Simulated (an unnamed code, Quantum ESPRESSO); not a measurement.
# 1T-CoClI, 1 layer: simulated STM images, part 5 of 5

Wanted: constant-height and constant-current maps of 1T-CoClI, 1 layer.

Quantum ESPRESSO 7.5; plane-wave DFT, PBE, GBRV ultrasoft pseudopotentials; geometry and cross-check by the unnamed code with PAW datasets.

So far. Step 2 (Relaxation with the unnamed code): The relaxation lowers the energy by 127 meV an atom. Step 4 (Electrostatic potential): The vacuum slopes by 66 meV/Å, alike on both sides: the field of the images of an uncorrected polar slab, so these levels are no clean work functions.

**12. SCF with pw.x, with smearing = fd and degauss = 0.1**

One more run, with a changed input.

Input file scf.bad.in:

```
&control
  prefix = 'scf.bad'
  outdir = './out'
  pseudo_dir = './pseudo'
  calculation = 'scf'
  tprnfor = .true.
/
&system
  ibrav = 0
  nat = 3
  ntyp = 3
  ecutwfc = 40
  ecutrho = 200
  occupations = 'smearing'
  smearing = 'fd'
  degauss = 0.1
  nspin = 2
  starting_magnetization(2) = 0.5
/
&electrons
  conv_thr = 1e-07
  mixing_beta = 0.4
  electron_maxstep = 50
  mixing_mode = 'local-TF'
/
ATOMIC_SPECIES
  I   126.9045  i_pbe_v1.uspp.F.UPF
  Co  58.9332  co_pbe_v1.2.uspp.F.UPF
  Cl  35.4500  cl_pbe_v1.4.uspp.F.UPF
CELL_PARAMETERS angstrom
  3.58520100001537 0.00000000000000 0.00000000000000
  -1.79260050000769 3.10487514368669 0.00000000000000
  0.00000000000000 0.00000000000000 18.47932264390000
ATOMIC_POSITIONS crystal
  I   0.666666666667 0.333333333333 0.419931561794
  Co  0.000000000000 0.000000000000 0.515763202579
  Cl  0.333333333333 0.666666666667 0.582987421027
K_POINTS automatic
  12 12 1 0 0 0
```

Run with:

```bash
$ OMP_NUM_THREADS=1 mpirun -n 4 pw.x -nk 4 -in scf.bad.in > scf.bad.out
```

What it wrote:

```text
[banner, memory and clock lines left out]
Program PWSCF v.7.5 starts
[citation notice left out]

[...]
Message from routine setup:
[...]
bravais-lattice index     =            0
     lattice parameter (alat)  =       6.7750  a.u.
     unit-cell volume          =    1388.1625 (a.u.)^3
     number of atoms/cell      =            3
     number of atomic types    =            3
     number of electrons       =        31.00
     number of Kohn-Sham states=           20
     kinetic-energy cutoff     =      40.0000  Ry
     charge density cutoff     =     200.0000  Ry
     scf convergence threshold =      1.0E-07
     mixing beta               =       0.4000
     number of iterations used =            8  local-TF  mixing
     Exchange-correlation=  SLA  PW   PBX  PBC
                           (   1   4   3   4   0   0   0)

[...]
PseudoPot. # 1 for I  read from file:
     ./pseudo/i_pbe_v1.uspp.F.UPF
     Pseudo is Ultrasoft + core correction, Zval =  7.0
     Generated by new atomic code, or converted to UPF format
     Using radial grid of  893 points,  6 beta functions with:
                l(1) =   0
                l(2) =   0
                l(3) =   1
                l(4) =   1
                l(5) =   2
                l(6) =   2
     Q(r) pseudized with  8 coefficients,  rinner =    1.500   1.500   1.500
                                                       1.500   1.500

     PseudoPot. # 2 for Co read from file:
     ./pseudo/co_pbe_v1.2.uspp.F.UPF
     Pseudo is Ultrasoft + core correction, Zval = 17.0
     Generated by new atomic code, or converted to UPF format
     Using radial grid of  863 points,  6 beta functions with:
                l(1) =   0
                l(2) =   0
                l(3) =   1
                l(4) =   1
                l(5) =   2
                l(6) =   2
     Q(r) pseudized with  8 coefficients,  rinner =    1.200   1.200   1.200
                                                       1.200   1.200

     PseudoPot. # 3 for Cl read from file:
     ./pseudo/cl_pbe_v1.4.uspp.F.UPF
     Pseudo is Ultrasoft + core correction, Zval =  7.0
     Generated by new atomic code, or converted to UPF format
     Using radial grid of  909 points,  6 beta functions with:
                l(1) =   0
                l(2) =   0
                l(3) =   1
                l(4) =   1
                l(5) =   2
                l(6) =   2
     Q(r) pseudized with  8 coefficients,  rinner =    1.300   1.300   1.300
                                                       1.300   1.300

     atomic species   valence    mass     pseudopotential
     I                 7.00   126.90450     I ( 1.00)
     Co               17.00    58.93320     Co( 1.00)
     Cl                7.00    35.45000     Cl( 1.00)

     Starting magnetic structure
     atomic species   magnetization
     I               0.000
     Co              0.500
     Cl              0.000

      6 Sym. Ops. (no inversion) found

[...]
number of k points=    19  Fermi-Dirac smearing, width (Ry)=  0.1000
[...]
Dense  grid:    66397 G-vectors     FFT dimensions: (  32,  32, 160)

     Smooth grid:    47547 G-vectors     FFT dimensions: (  27,  27, 144)

     Check: negative core charge=   -0.000007
     Generating pointlists ...
     new r_m :   0.3134 (alat units)  2.1235 (a.u.) for type    1
     new r_m :   0.2778 (alat units)  1.8818 (a.u.) for type    2
     new r_m :   0.2778 (alat units)  1.8818 (a.u.) for type    3

     Initial potential from superposition of free atoms

     starting charge      29.9999, renormalised to      31.0000

     negative rho (up, down):  7.966E-03 8.052E-03
     Starting wfcs are   21 randomized atomic wfcs

     Self-consistent Calculation

     iteration #  1     ecut=    40.00 Ry     beta= 0.40
     Davidson diagonalization with overlap
     ethr =  1.00E-02,  avg # of iterations =  5.9

     negative rho (up, down):  1.497E-02 1.091E-02

     total energy              =    -397.11576043 Ry
     estimated scf accuracy    <       5.94668508 Ry

     total magnetization       =     3.97 Bohr mag/cell
     absolute magnetization    =     4.24 Bohr mag/cell

     iteration #  2     ecut=    40.00 Ry     beta= 0.40
[...]
negative rho (up, down):  1.413E-02 1.039E-02

[...]
total energy              =    -397.73338153 Ry
     estimated scf accuracy    <       0.68805637 Ry

     total magnetization       =     2.74 Bohr mag/cell
     absolute magnetization    =     2.85 Bohr mag/cell

     iteration #  3     ecut=    40.00 Ry     beta= 0.40
[...]
negative rho (up, down):  9.931E-03 7.293E-03

[...]
total energy              =    -397.84999190 Ry
     estimated scf accuracy    <       0.50601503 Ry

     total magnetization       =     2.03 Bohr mag/cell
     absolute magnetization    =     2.15 Bohr mag/cell

     iteration #  4     ecut=    40.00 Ry     beta= 0.40
[...]
negative rho (up, down):  1.000E-02 7.300E-03

[...]
total energy              =    -397.89540228 Ry
     estimated scf accuracy    <       0.43426169 Ry

     total magnetization       =     0.98 Bohr mag/cell
     absolute magnetization    =     1.08 Bohr mag/cell

     iteration #  5     ecut=    40.00 Ry     beta= 0.40
[...]
negative rho (up, down):  8.402E-03 7.179E-03

[...]
total energy              =    -397.96826110 Ry
     estimated scf accuracy    <       0.06141422 Ry

     total magnetization       =     0.35 Bohr mag/cell
     absolute magnetization    =     0.42 Bohr mag/cell

     iteration #  6     ecut=    40.00 Ry     beta= 0.40
[...]
negative rho (up, down):  7.453E-03 7.340E-03

[...]
total energy              =    -397.97490130 Ry
     estimated scf accuracy    <       0.00259845 Ry

     total magnetization       =     0.13 Bohr mag/cell
     absolute magnetization    =     0.18 Bohr mag/cell

[...]
iteration # 13     ecut=    40.00 Ry     beta= 0.40
[...]
negative rho (up, down):  7.404E-03 7.402E-03

[...]
total energy              =    -397.97606550 Ry
     estimated scf accuracy    <       0.00000113 Ry

     total magnetization       =    -0.00 Bohr mag/cell
     absolute magnetization    =     0.00 Bohr mag/cell

     iteration # 14     ecut=    40.00 Ry     beta= 0.40
[...]
negative rho (up, down):  7.406E-03 7.405E-03

[...]
total energy              =    -397.97606591 Ry
     estimated scf accuracy    <       0.00000104 Ry

     total magnetization       =     0.00 Bohr mag/cell
     absolute magnetization    =     0.00 Bohr mag/cell

     iteration # 15     ecut=    40.00 Ry     beta= 0.40
[...]
negative rho (up, down):  7.405E-03 7.405E-03

[...]
total energy              =    -397.97606596 Ry
     estimated scf accuracy    <       0.00000022 Ry

     total magnetization       =     0.00 Bohr mag/cell
     absolute magnetization    =     0.00 Bohr mag/cell

     iteration # 16     ecut=    40.00 Ry     beta= 0.40
[...]
negative rho (up, down):  7.404E-03 7.404E-03

     Magnetic moment per site  (integrated on atomic sphere of radius R)
     atom   1 (R=0.313)  charge=  4.0786  magn=  0.0000
     atom   2 (R=0.278)  charge= 15.2591  magn= -0.0003
     atom   3 (R=0.278)  charge=  5.2434  magn=  0.0000

[...]
End of self-consistent calculation

 ------ SPIN UP ------------

          k = 0.0000 0.0000 0.0000 (  5891 PWs)   bands (ev):

   -96.2802 -59.6174 -59.6138 -59.6138 -17.8111 -15.6292  -7.2036  -5.5217
    -5.5217  -4.5841  -2.8720  -2.8720  -2.6489  -2.6489  -2.5292  -0.7369
    -0.7369   1.9733   3.1681   3.4693

          k = 0.0000 0.0962 0.0000 (  5905 PWs)   bands (ev):

   -96.2802 -59.6174 -59.6140 -59.6138 -17.7783 -15.5669  -7.1442  -5.6928
    -5.5293  -4.4907  -3.2772  -3.0665  -2.7543  -2.5031  -2.3322  -1.0554
    -0.8091   2.1973   3.3128   3.5781

[...]
the Fermi energy is    -0.7220 ev

!    total energy              =    -397.97606602 Ry
     estimated scf accuracy    <       0.00000005 Ry
     smearing contrib. (-TS)   =      -0.85165661 Ry
     internal energy E=F+TS    =    -397.12440940 Ry

     The total energy is F=E-TS. E is the sum of the following terms:
     one-electron contribution =   -1343.75973263 Ry
     hartree contribution      =     673.90431605 Ry
     xc contribution           =     -90.43312675 Ry
     ewald contribution        =     363.16413393 Ry

     total magnetization       =    -0.00 Bohr mag/cell
     absolute magnetization    =     0.00 Bohr mag/cell

     convergence has been achieved in  16 iterations

     negative rho (up, down):  7.404E-03 7.404E-03

     Forces acting on atoms (cartesian axes, Ry/au):

     atom    1 type  1   force =     0.00000000    0.00000000   -0.03554682
     atom    2 type  2   force =     0.00000000   -0.00000000    0.01317675
     atom    3 type  3   force =     0.00000000    0.00000000    0.02237007

     Total force =     0.044018     Total SCF correction =     0.000959

[...]
```

Residual by cycle:

cycle, log10 residual and a bar from the least value:
```
        1        0.8 ##############################
        2       -0.2 ###########################
        4       -0.4 ##########################
        5       -1.2 #######################
        6       -2.6 ##################
        8       -3.8 #############
        9       -4.5 ##########
       11       -4.7 ##########
       12       -5.1 ########
       13       -5.9 #####
       15       -6.7 ##
       16       -7.3
```

The SCF loop closed, but a setting was changed on purpose, so the numbers serve as a test and not as the result.

The fault put into the input: a smearing typed in eV where Ry are read (system.smearing = "fd" and system.degauss = 0.1).

Beside the run it was changed from:

```tsv
quantity	this run	unchanged run	difference
free energy (eV)	-5414.740	-5407.881	-6.9
SCF iterations	16	17
```

The free energy moves by -2.3e+03 meV an atom.

The free energy holds the smearing's entropy term, so it moves with degauss by construction.

The run ended in another spin state (0.0 against 2.7 μB), which enters every difference below and above.

**13. Summary of results**

```
corrugation, -1 to 0 eV, current set at 2.5 Å  : 0.62 Å
corrugation, 0 to 1 eV, current set at 2.5 Å   : 0.89 Å
corrugation, 0 to 2.2 eV, current set at 2.5 Å : 0.44 Å
```

What this shows: The largest range of heights, 0.89 Å, belongs to the window 0 to 1 eV. For filled states (-1 to 0 eV) the brightest point lies 0.2 Å, in the plane, from a top Cl atom, and the map's contrast (largest over least) is 7.4. For empty states (0 to 1 eV) the brightest point lies 0.1 Å, in the plane, from a top Cl atom, and the map's contrast (largest over least) is 4.3. Corrugations from the two codes differ by at most 0.09 Å. The images are Tersoff-Hamann maps for an s-wave tip at heights below those of a real microscope, with no tip-induced band bending. Spin-orbit coupling is left out; depending on the atoms that carry the levels of interest, it can split and shift them by tens to hundreds of meV.

[Logs are printed without paths, hosts, clocks, repeated set-up lines and the standing remarks that a program may print on its own settings, such as how far it seeks lower states.]

[Hosts, paths, dates, database ids (printed as entryN), source tags and the programs' standing remarks are cut or masked in the printed files.]

[Maps of the electrostatic potential energy from the unnamed code leave out the sawtooth potential of an applied field or a dipole correction, so their vacuum need not be flat; planar profiles and work functions include it.]
